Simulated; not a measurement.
**From PBE to G0W0: SnI2 (1T monolayer)**

How far does one-shot GW move the PBE gap of SnI2 (1T monolayer)?

Main program and level: unnamed code; PBE, then G0W0 on it, plane waves, PAW.

### 1. Starting point

The cell holds 3 atoms: 1 Sn and 2 I. Cell: a = 4.128 Å, b = 4.128 Å, c = 33.900 Å, α = 90.0°, β = 90.0°, γ = 120.0°. Vacuum lies along c.

The start is a generated structure, not a measured one. Spin-orbit coupling is left out unless a step names it. The default PAW set here is soft_2. Its files were made with PBE. The Coulomb interaction is cut off across the vacuum.

### 2. Relaxing the structure

Gaps follow bond lengths, so the structure is brought to rest first.

This step: DFT, PBE, plane waves, PAW.

Contents of input.yaml:

```yaml
crystal:
  lattice:
    - [4.1282098, 0.0, 0.0]
    - [-2.0641049, 3.575134559, 0.0]
    - [0.0, 0.0, 33.9]
  atoms:
    - { symbol: Sn, position: [0.0, 0.0, 0.5] }
    - { symbol: I, position: [0.3333333333, 0.6666666667, 0.5494822605] }
    - { symbol: I, position: [0.6666666667, 0.3333333333, 0.4505177395] }
  periodic: [true, true, false]
kpoints:
  mp_grid: { grid: [6, 6, 1] }
hamiltonian:
  xc: pbe
scf:
  occupations: { method: fermi_dirac, width: 0.02 }
relax:
  f_tol: 0.01
  max_steps: 100
  cell: {}
```

Run with:

```sh
> dft run input.yaml --threads 3 --pin off --max-ram 92160MiB --backend cuda --events-out ev --progress --plain --runs-dir out --devices 1 --max-vram 13GiB
```

Numbers of over 12 decimals in the logs are rounded to 6 here.

Log:

```text
GPUs: using 1 of 1 available (devices: 1).
Engine: dft, x86_64-unknown-linux-gnu
Pseudopotentials: kind: paw
Pseudopotential: Sn, paw, valence charge 14, recommended cutoff 420 eV (normal), Sn.paw
Pseudopotential: I, paw, valence charge 17, recommended cutoff 420 eV (normal), I.paw
Functional definition: PBE
  parameter kappa = 0.804
  parameter beta = 0.066725
  exchange = pbe_x(kappa = kappa, mu = beta*pi^2/3)
  correlation = pbe_c(beta = beta)
device memory: the entry about to start is reckoned to put 3.9 GiB on a device that reports 36.0 GiB free (of which the cap on the GPU budget leaves the run 13.0 GiB)
GPU FFT provider: cuFFT
GPU libraries: cuBLAS 13.8.2, cuFFT 12.4.0, cuSOLVER 12.3.4
Crystal: 3 atoms, lattice volume = 500.327 Å³
Basis set: ecut = 420 eV, 9665 PW (Γ), exchange–correlation on 60×60×480 points (8 copies of the dense FFT grid, shifted against one another)
Bands: 29, of which v1, the nominal top of the filled ones, is band 24 counted from 1 (23 counted from 0)
Symmetry: 12 space group operations
Space group: P-3m1 (ITA 164), of the structure as read, at distance tolerance 7.9e-5 Å
k-points: 7 of 36
Non-local potential: Sn, projectors of the file, l = 0: 2, l = 1: 2, l = 2: 2, l = 3: 2
Non-local potential: I, projectors of the file, l = 0: 2, l = 1: 2, l = 2: 2, l = 3: 2
PAW form: soft (Blöchl's): semilocal exchange-correlation on the pseudo side does not see the compensation charge
PAW one-centre angular grid: Sn, 590 points (default); XC on 64 Gauss nodes
PAW one-centre angular grid: I, 590 points (default); XC on 64 Gauss nodes
Initial density: superposition of atomic densities (neutral atoms: chi_scale 0, normalization atom), corrected by the library's trained network
Initial wavefunctions: pseudopotential atomic-orbital guess
GPU buffer pool allocated for 216000 grid points (all kernels)
GPU transforms: local potential and band sums: pruned to the plane-wave sphere, on 27×27×225
Functional: x = pbe(κ = 0.804, μ = 0.219515), c = pbe(β = 0.066725)
SCF iter   1: F=—  HF=-21050.538012 eV  |F-HF|=—  |Δ(HF+E_count)|=         —  Δρ=9.90e-4  dr2=9.92e-3  ethr=1.77e-3  ⟨swp⟩=17.1  Hψ=1567  notcnv=0
preconditioner: auto → Resta (q_TF=auto, 1.846 Å⁻¹)  ε∞=1.5  [insulator: Δε(μ)=1.493 eV  Ē_g=9.637 eV  σ=0.020 eV  W_gap=1.00  n_scr=60 (ndim 8)  ℏωp=7.0 eV  f_vac=0.783  D(μ)=0.00/eV (n_scr^D=0)  ε∞_Penn≈1.5  vacuum switching on, ρ_ref=6.7e-3 e/Å³]
SCF iter   2: F=—  HF=-21050.535129 eV  |F-HF|=—  |Δ(HF+E_count)|=   2.88e-3  Δρ=4.21e-4  dr2=6.89e-4  ethr=2.07e-5  ⟨swp⟩=5.4  Hψ=604  notcnv=0  defer=7
SCF iter   3: F=—  HF=-21050.535571 eV  |F-HF|=—  |Δ(HF+E_count)|=   4.41e-4  Δρ=1.65e-4  dr2=1.35e-4  ethr=1.43e-6  ⟨swp⟩=2.6  Hψ=354  notcnv=0  defer=7
SCF iter   4: F=—  HF=-21050.535731 eV  |F-HF|=—  |Δ(HF+E_count)|=   1.61e-4  Δρ=5.19e-5  dr2=4.28e-5  ethr=2.82e-7  ⟨swp⟩=4.3  Hψ=442  notcnv=0  defer=7
SCF iter   5: F=—  HF=-21050.536106 eV  |F-HF|=—  |Δ(HF+E_count)|=   3.75e-4  Δρ=1.46e-5  dr2=9.39e-7  ethr=8.92e-8  ⟨swp⟩=3.7  Hψ=410  notcnv=0  defer=7
SCF iter   6: F=-21050.536108 eV  HF=-21050.536107 eV  |F-HF|=3.80e-7  |Δ(HF+E_count)|=   1.21e-6  Δρ=3.18e-6  dr2=3.28e-8  ethr=2.08e-10  ⟨swp⟩=7.4  Hψ=894  notcnv=0
SCF 1 converged in 6 iterations: F = -21050.536108 eV  dr2 = 3.28e-8
  greatest PAW one-centre occupation: 0.999 electrons in one spin orbital (limit 2), on the I atom at site 2 (counted from 0), in its partial waves of l = 2
relax step   1: F+E_penalty+E_count = -21050.53610780 eV  Δ(F+E_penalty+E_count) = +0.000e0 eV  max|allowed force component| = 2.179e0 eV/Å  Δτ_max = 0.0000 Å  P = +9.104 N/m  Ω = 500.327 Å³  fix = [c, alpha, beta]  reactions: c +0.000 N/m  (6 SCF iters, dr2 threshold 1.00e-7 eV, accepted)
[... from here on, the SCF cycles and remarks between the steps are left out ...]
relax step   2: F+E_penalty+E_count = -21051.26446786 eV  Δ(F+E_penalty+E_count) = -7.284e-1 eV  max|allowed force component| = 8.538e-1 eV/Å  Δτ_max = 0.1948 Å  P = +4.632 N/m  Ω = 512.386 Å³  energy of the carried Pulay correction = -4.453e-4 eV  fix = [c, alpha, beta]  reactions: c +0.000 N/m  (6 SCF iters, dr2 threshold 3.00e-7 eV, accepted)
relax step   3: F+E_penalty+E_count = -21051.51827329 eV  Δ(F+E_penalty+E_count) = -2.538e-1 eV  max|allowed force component| = 1.840e-1 eV/Å  Δτ_max = 0.0725 Å  P = +1.953 N/m  Ω = 543.203 Å³  energy of the carried Pulay correction = -1.537e-3 eV  fix = [c, alpha, beta]  reactions: c +0.000 N/m  (6 SCF iters, dr2 threshold 3.00e-7 eV, accepted)
relax step   4: F+E_penalty+E_count = -21051.59546653 eV  Δ(F+E_penalty+E_count) = -7.719e-2 eV  max|allowed force component| = 3.183e-2 eV/Å  Δτ_max = 0.0174 Å  P = +0.602 N/m  Ω = 578.397 Å³  energy of the carried Pulay correction = -2.707e-3 eV  fix = [c, alpha, beta]  reactions: c +0.000 N/m  (6 SCF iters, dr2 threshold 3.00e-7 eV, accepted)
relax step   5: F+E_penalty+E_count = -21051.61249823 eV  Δ(F+E_penalty+E_count) = -1.703e-2 eV  max|allowed force component| = 6.388e-2 eV/Å  Δτ_max = 0.0396 Å  P = +0.025 N/m  Ω = 603.008 Å³  energy of the carried Pulay correction = -3.482e-3 eV  fix = [c, alpha, beta]  reactions: c +0.000 N/m  (6 SCF iters, dr2 threshold 3.00e-7 eV, accepted)
relax step   6: F+E_penalty+E_count = -21051.61449998 eV  Δ(F+E_penalty+E_count) = -2.002e-3 eV  max|allowed force component| = 2.692e-2 eV/Å  Δτ_max = 0.0409 Å  P = +0.086 N/m  Ω = 609.981 Å³  energy of the carried Pulay correction = -3.695e-3 eV  fix = [c, alpha, beta]  reactions: c +0.000 N/m  (6 SCF iters, dr2 threshold 2.55e-7 eV, accepted)
relax step   7: F+E_penalty+E_count = -21051.61471094 eV  Δ(F+E_penalty+E_count) = -2.110e-4 eV  max|allowed force component| = 6.705e-4 eV/Å  Δτ_max = 0.0053 Å  P = +0.004 N/m  Ω = 611.239 Å³  energy of the carried Pulay correction = -3.733e-3 eV  fix = [c, alpha, beta]  reactions: c +0.000 N/m  (4 SCF iters, dr2 threshold 4.53e-8 eV, accepted)
relax step   8: F+E_penalty+E_count = -21051.61984510 eV  Δ(F+E_penalty+E_count) = -5.134e-3 eV  max|allowed force component| = 1.861e-4 eV/Å  Δτ_max = 0.0000 Å  P = +0.071 N/m  Ω = 611.239 Å³  fix = [c, alpha, beta]  reactions: c +0.000 N/m  stress off target by 7.08e-2 N/m on what of the cell is left free  SCF on the basis re-selected at this cell (its energy is not comparable with the rows above)  (9 SCF iters)
relax step   9: F+E_penalty+E_count = -21051.62004209 eV  Δ(F+E_penalty+E_count) = -1.970e-4 eV  max|allowed force component| = 1.593e-3 eV/Å  Δτ_max = 0.0062 Å  P = +0.014 N/m  Ω = 614.538 Å³  energy of the carried Pulay correction = -7.259e-5 eV  fix = [c, alpha, beta]  reactions: c +0.000 N/m  (5 SCF iters, dr2 threshold 7.03e-9 eV, accepted)
relax step  10: F+E_penalty+E_count = -21051.62010442 eV  Δ(F+E_penalty+E_count) = -6.233e-5 eV  max|allowed force component| = 1.599e-3 eV/Å  Δτ_max = 0.0000 Å  P = +0.014 N/m  Ω = 614.538 Å³  fix = [c, alpha, beta]  reactions: c +0.000 N/m  stress off target by 1.42e-2 N/m on what of the cell is left free  SCF on the basis re-selected at this cell (its energy is not comparable with the rows above)  (7 SCF iters)
basis re-selected at this cell: Δ(F+E_penalty+E_count) = -6.233e-5 eV, ΔP = -0.000 N/m vs the last step (what re-selecting the basis moved, of the pressure what is left beyond the Pulay correction that the steps carried, after the strain that the cell walked since its last selection, with what the two solves' SCF thresholds leave and, on support functions, any second-order correction that the steps lacked; it is no m [...]
SCF converged after 7 iterations
Free energy (F): -21051.620104 eV
Harris-Foulkes:  -21051.620104 eV  (|F-HF|=3.33e-9)
Internal energy: -21051.620104 eV  (E = F + TS)
E sigma→0 (E₀):  -21051.620104 eV
Fermi energy:    -4.971144 eV
--- Per-component energies (eV) ---
  E_band       = -1453.593751
  E_kinetic    = 560.192823
  E_local      = -81046.872976  (includes V_loc(G=0)·N_el)
  E_nonlocal   = -215.226586
  E_hartree    = 40389.789450
  E_xc         = -638.488396
  E_vxc        = -352.173884  (∫ρ·V_xc dr)
  E_paw        = -13763.143657  (= ΣΔE_a)
  E_vpaw       = -1179.092033  (= ΣTr[D̂ρ^β])
  E_aug_tail   = -0.000022  (compensation charges beyond the density's cutoff)
  E_ewald      = 33662.129259
  E_smearing   = -0.000000  (= −TS)
  E_closure    = 0.000000  (closes the sum)
  Σ components = -21051.620104   (vs F -21051.620104, Δ=0.00e0)
--- Forces (eV/Å), atoms counted from 1 ---
  atom   1  Sn     0.00000000     0.00000000     0.00000000
  atom   2  I     -0.00000000     0.00000000    -0.00159909
  atom   3  I      0.00000000    -0.00000000     0.00159909
  max |Σ_I F_I| component: 4.63e-18 eV/Å
--- 2D stress c σ (N/m, compression-positive) ---
        0.014248       0.000000      -0.000000
        0.000000       0.014248       0.000000
       -0.000000       0.000000       0.000000
  P = ½ c Tr σ = 0.0142 N/m
--- Band table (eV; the first three rows and the last of 7) ---
  k-point 0: bands = [... 20 lower, -7.1556, -6.9794, -6.9794, -6.3961, -3.9578, -3.0902, -3.0902, -0.6017, ... 1 higher]
  k-point 1: bands = [... 20 lower, -7.4838, -7.2935, -6.9290, -6.0362, -3.4743, -2.9084, -2.8472, -0.3448, ... 1 higher]
  k-point 2: bands = [... 20 lower, -7.8855, -7.2262, -7.0176, -6.3368, -3.2226, -2.5089, -2.2478, -0.5201, ... 1 higher]
  k-point 6: bands = [... 20 lower, -8.5320, -7.2834, -7.2834, -6.1169, -2.4819, -2.4819, -1.9945, 0.7856, ... 1 higher]
--- Relaxed structure (8 steps of the walk, 8 accepted, 2 SCFs on fresh bases) ---
  F+E_penalty+E_count = -21051.62010442 eV   max|allowed force component| = 1.599e-3 eV/Å   (the final SCF, on the basis selected at the relaxed cell)
  cell:  # Å, volume = 614.5384 Å³
    - [4.575192, 0, 0]
    - [-2.287596, 3.962233, 0]
    - [0, 0, 33.9]
  atoms:
    - { symbol: Sn, position: [0, 0, 0.500000] }
    - { symbol: I, position: [0.333333, 0.666667, 0.554451] }
    - { symbol: I, position: [0.666667, 0.333333, 0.445549] }
```

Run time: 22 s. Hardware: 1 × NVIDIA H100 80GB HBM3 (shared by 6 runs) with 3 threads of AMD EPYC 7R13 (Zen 3), shared host; peak memory 1.1 GiB.

Step by step:

```tsv
step	energy less that of the first step (eV)	largest force component (eV/Å)	volume (Å³)
1	0.0000	2.1792	500.33
2	-0.7284	0.8538	512.39
3	-0.9822	0.1840	543.20
4	-1.0594	0.0318	578.40
5	-1.0764	0.0639	603.01
6	-1.0784	0.0269	609.98
7	-1.0786	0.0007	611.24
8*	-1.0837	0.0002	611.24
9	-1.0839	0.0016	614.54
10*	-1.0840	0.0016	614.54
```

Relaxation steps marked * repeat the geometry before them on a plane-wave basis chosen anew for their cell, so energy and pressure can jump there.

The run keeps the 12 symmetry operations that it works with, so distortions that break them were not tested.

```tsv
cell as run	before	after	change
a (Å)	4.128	4.575	+10.8 %
b (Å)	4.128	4.575	+10.8 %
```

The atoms that moved most (Å, along periodic axes as changes of fractional coordinates times the final cell, across vacuum about the mean position):

```tsv
atom	dx	dy	dz	length
I3	0.000	0.000	-0.168	0.168
I2	0.000	0.000	0.168	0.168
```

The relaxed structure:

```xyz
3
Lattice="4.5752 0.0000 0.0000 -2.2876 3.9622 0.0000 0.0000 0.0000 33.9000" Properties=species:S:1:pos:R:3
Sn    0.0000    0.0000   16.9500
I     0.0000    2.6415   18.7959
I     2.2876    1.3207   15.1041
```

### 3. Bands along the symmetry lines

The cheap functional maps the bands first; the places of the edges decide which points the dearer methods must see.

The cell differs from the one that the last finished run ended in (c 33.900 → 30.600 Å).

Contents of input.yaml:

```yaml
crystal:
  lattice:
    - [4.575192308, 0.0, 0.0]
    - [-2.287596154, 3.962232766, 0.0]
    - [0.0, 0.0, 30.6]
  atoms:
    - { symbol: Sn, position: [0.0, 0.0, 0.5] }
    - { symbol: I, position: [0.3333333333, 0.6666666667, 0.5603230293] }
    - { symbol: I, position: [0.6666666667, 0.3333333333, 0.4396769707] }
  periodic: [true, true, false]
kpoints:
  mp_grid: { grid: [6, 6, 1] }
  band_path:
    path:
      - [0, 0, 0]
      - [0.5, 0, 0]
      - [0.3333333333333, 0.3333333333333, 0]
      - [0, 0, 0]
    npoints: 10
hamiltonian:
  xc: pbe
scf:
  occupations: { method: fermi_dirac, width: 0.02 }
  n_extra_bands: 5
output:
  eigenvalues: true
  forces: true
  stress: true
  write_density: true
  write_potential: true
  elf: true
  volumetric_format: npy
```

Log:

```text
[...]
GPUs: using 1 of 1 available (devices: 1).
[...]
GPU FFT provider: cuFFT
GPU libraries: cuBLAS 13.8.2, cuFFT 12.4.0, cuSOLVER 12.3.4
Crystal: 3 atoms, lattice volume = 554.716 Å³
Basis set: ecut = 420 eV, 10873 PW (Γ), exchange–correlation on 64×64×432 points (8 copies of the dense FFT grid, shifted against one another)
Bands: 29, of which v1, the nominal top of the filled ones, is band 24 counted from 1 (23 counted from 0)
Symmetry: 12 space group operations
[...]
k-points: 7 of 36
[...]
GPU buffer pool allocated for 221184 grid points (all kernels)
[...]
SCF iter   1: F=—  HF=-21051.621617 eV  |F-HF|=—  |Δ(HF+E_count)|=         —  Δρ=5.68e-4  dr2=5.98e-3  ethr=1.77e-3  ⟨swp⟩=15.6  Hψ=1382  notcnv=0
[...]
SCF iter   6: F=-21051.620105 eV  HF=-21051.620105 eV  |F-HF|=1.78e-8  |Δ(HF+E_count)|=   2.84e-6  Δρ=3.06e-6  dr2=4.98e-8  ethr=2.08e-10  ⟨swp⟩=21.6  Hψ=2110  notcnv=0
SCF 1 converged in 6 iterations: F = -21051.620105 eV  dr2 = 4.98e-8
[...]
NSCF: frozen V_eff on 31 k-points
WARN: The output density's exchange-correlation potential varies sharply where the density is thin. Do not read a vacuum level from v_tot or v_xc, or from such a field of the output density. On a cell that repeats whose density bears no net charge and no dipole along the vacuum's axis use v_es (v_loc + v_h of the components); under efield.dipole_correction with no amplitude use v_es + v_field, which holds any externa [...]
SCF converged after 6 iterations
Free energy (F): -21051.620105 eV
[...]
Internal energy: -21051.620105 eV  (E = F + TS)
E sigma→0 (E₀):  -21051.620105 eV
Fermi energy:    -4.971321 eV
[...]
--- Forces (eV/Å), atoms counted from 1 ---
  atom   1  Sn    -0.00000000    -0.00000000     0.00000000
  atom   2  I      0.00000000    -0.00000000    -0.00159847
  atom   3  I     -0.00000000     0.00000000     0.00159847
  max |Σ_I F_I| component: 4.63e-18 eV/Å
--- 2D stress c σ (N/m, compression-positive) ---
        0.014229       0.000000       0.000000
        0.000000       0.014229       0.000000
        0.000000       0.000000       0.000000
  P = ½ c Tr σ = 0.0142 N/m
--- Band table (eV; the first three rows and the last of 7) ---
  k-point 0: bands = [... 20 lower, -7.1557, -6.9796, -6.9796, -6.3963, -3.9579, -3.0904, -3.0904, -0.6013, ... 1 higher]
  k-point 1: bands = [... 20 lower, -7.4840, -7.2937, -6.9292, -6.0363, -3.4745, -2.9086, -2.8474, -0.3445, ... 1 higher]
  k-point 2: bands = [... 20 lower, -7.8857, -7.2264, -7.0178, -6.3370, -3.2228, -2.5091, -2.2480, -0.5202, ... 1 higher]
  k-point 6: bands = [... 20 lower, -8.5322, -7.2836, -7.2836, -6.1171, -2.4821, -2.4821, -1.9947, 0.7854, ... 1 higher]
```

It took 7.3 s on 1 × NVIDIA H100 80GB HBM3 (shared by 6 runs) with 3 threads; peak memory 1.2 GiB.

This step gave:

```yaml
filled_bands: 24
gap: 2.046 eV
valence_top_at: k = (0.133, 0.133, 0.000)
conduction_bottom_at: Γ
least_direct_gap: 2.433 eV
cell_height: 30.60 Å
thickness_between_outer_atoms: 3.692 Å
ionisation_potential_top_face: 6.004 eV
electron_affinity_top_face: 3.958 eV
```

The gap is indirect, with the least direct gap 0.39 eV higher.

Electronic bands along the path, in eV, zero at the top of the highest nominally filled band:

```tsv
point	band 21	band 22	band 23	band 24	band 25	band 26	band 27	band 28
Γ	-1.15	-0.98	-0.98	-0.39	2.05	2.91	2.91	5.40
halfway	-1.70	-1.26	-0.96	-0.11	2.66	3.35	3.52	5.69
M	-2.04	-1.22	-1.07	-0.60	2.85	3.60	3.83	5.22
halfway	-2.21	-1.28	-1.21	-0.26	3.33	3.47	3.86	5.70
K	-2.53	-1.28	-1.28	-0.11	3.52	3.52	4.01	6.79
halfway	-1.63	-1.30	-1.10	-0.03	3.00	3.27	3.57	5.89
Γ	-1.15	-0.98	-0.98	-0.39	2.05	2.91	2.91	5.40
```

ELF in the ca plane at fractional y = 0.000, with atoms of Sn within 0.2 Å of it. It is the smooth field of the valence electrons, not physical close to the nuclei.

Ten even steps from '0' (0.00) to '9' (0.76), each cell a mean:
```
00000000000000000000134300144200000000000000
00000000000000000001124433443210000000000000
00000000000000001233333344433333321000000000
00000000000000024677753223234677753100000000
00000000000000136899986311147999875210000000
00000000000000246899997310158999985310000000
00000000000000146899997310158999975310000000
00000000000000125789874222236888864200000000
00000000000000012456543334333456532000000000
00000000000000000112223444443222110000000000
00000000000000000000134421244200000000000000
00000000000000000000134300044200000000000000
```
Columns run along c (16.0 Å, from fractional 0.21 to 0.73 of the cell), rows up along a (4.6 Å). Atoms in or near the plane, at fractional coordinates: Sn at (0.50, 0.00).

Electrostatic potential energy in the ca plane at fractional y = 0.000, with atoms of Sn within 0.2 Å of it. With pseudopotentials it is smooth inside the atoms' cores, unlike the true potential.

Values in eV, 7 rows by 16 columns, each cell a mean:
```
  0   0   0   0   0   0  -1  -3 -12  -9  -8  -1   0   0   0   0
  0   0   0   0   0   0  -1  -2  -9 -12  -4  -1   0   0   0   0
  0   0   0   0   0   0  -2  -4  -3  -3  -3  -3  -1   0   0   0
  0   0   0   0   0   0  -2  -5  -2  -2  -4  -4  -1   0   0   0
  0   0   0   0   0   0  -1  -3  -4  -5  -3  -2   0   0   0   0
  0   0   0   0   0   0  -1  -3 -12 -14  -5  -1   0   0   0   0
  0   0   0   0   0   0  -1  -4 -11  -5  -9  -1   0   0   0   0
```
Columns run along c (16.0 Å, from fractional 0.21 to 0.73 of the cell; values clipped at the 3rd and 97th percentile), rows up along a (4.6 Å). Atoms in or near the plane, at fractional coordinates: Sn at (0.50, 0.00).

(Continued in part 2 of 2.)

[Paths, hosts, dates, memory and timing lines, banners, echoed tables and standing remarks are left out of the program output.]

[Logs are printed without paths, hosts, clocks, repeated set-up lines and the standing remarks that a program may print on its own settings, such as how far it seeks lower states.]

[Runs of the session that timed out or met a known fault of the program may be left out.]

[Cells called generated may have been cut or substituted from an entry of the Crystallography Open Database or the Materials Project.]

[Hosts, paths, dates, database ids (printed as entryN), source tags and the programs' standing remarks are cut or masked in the printed files.]
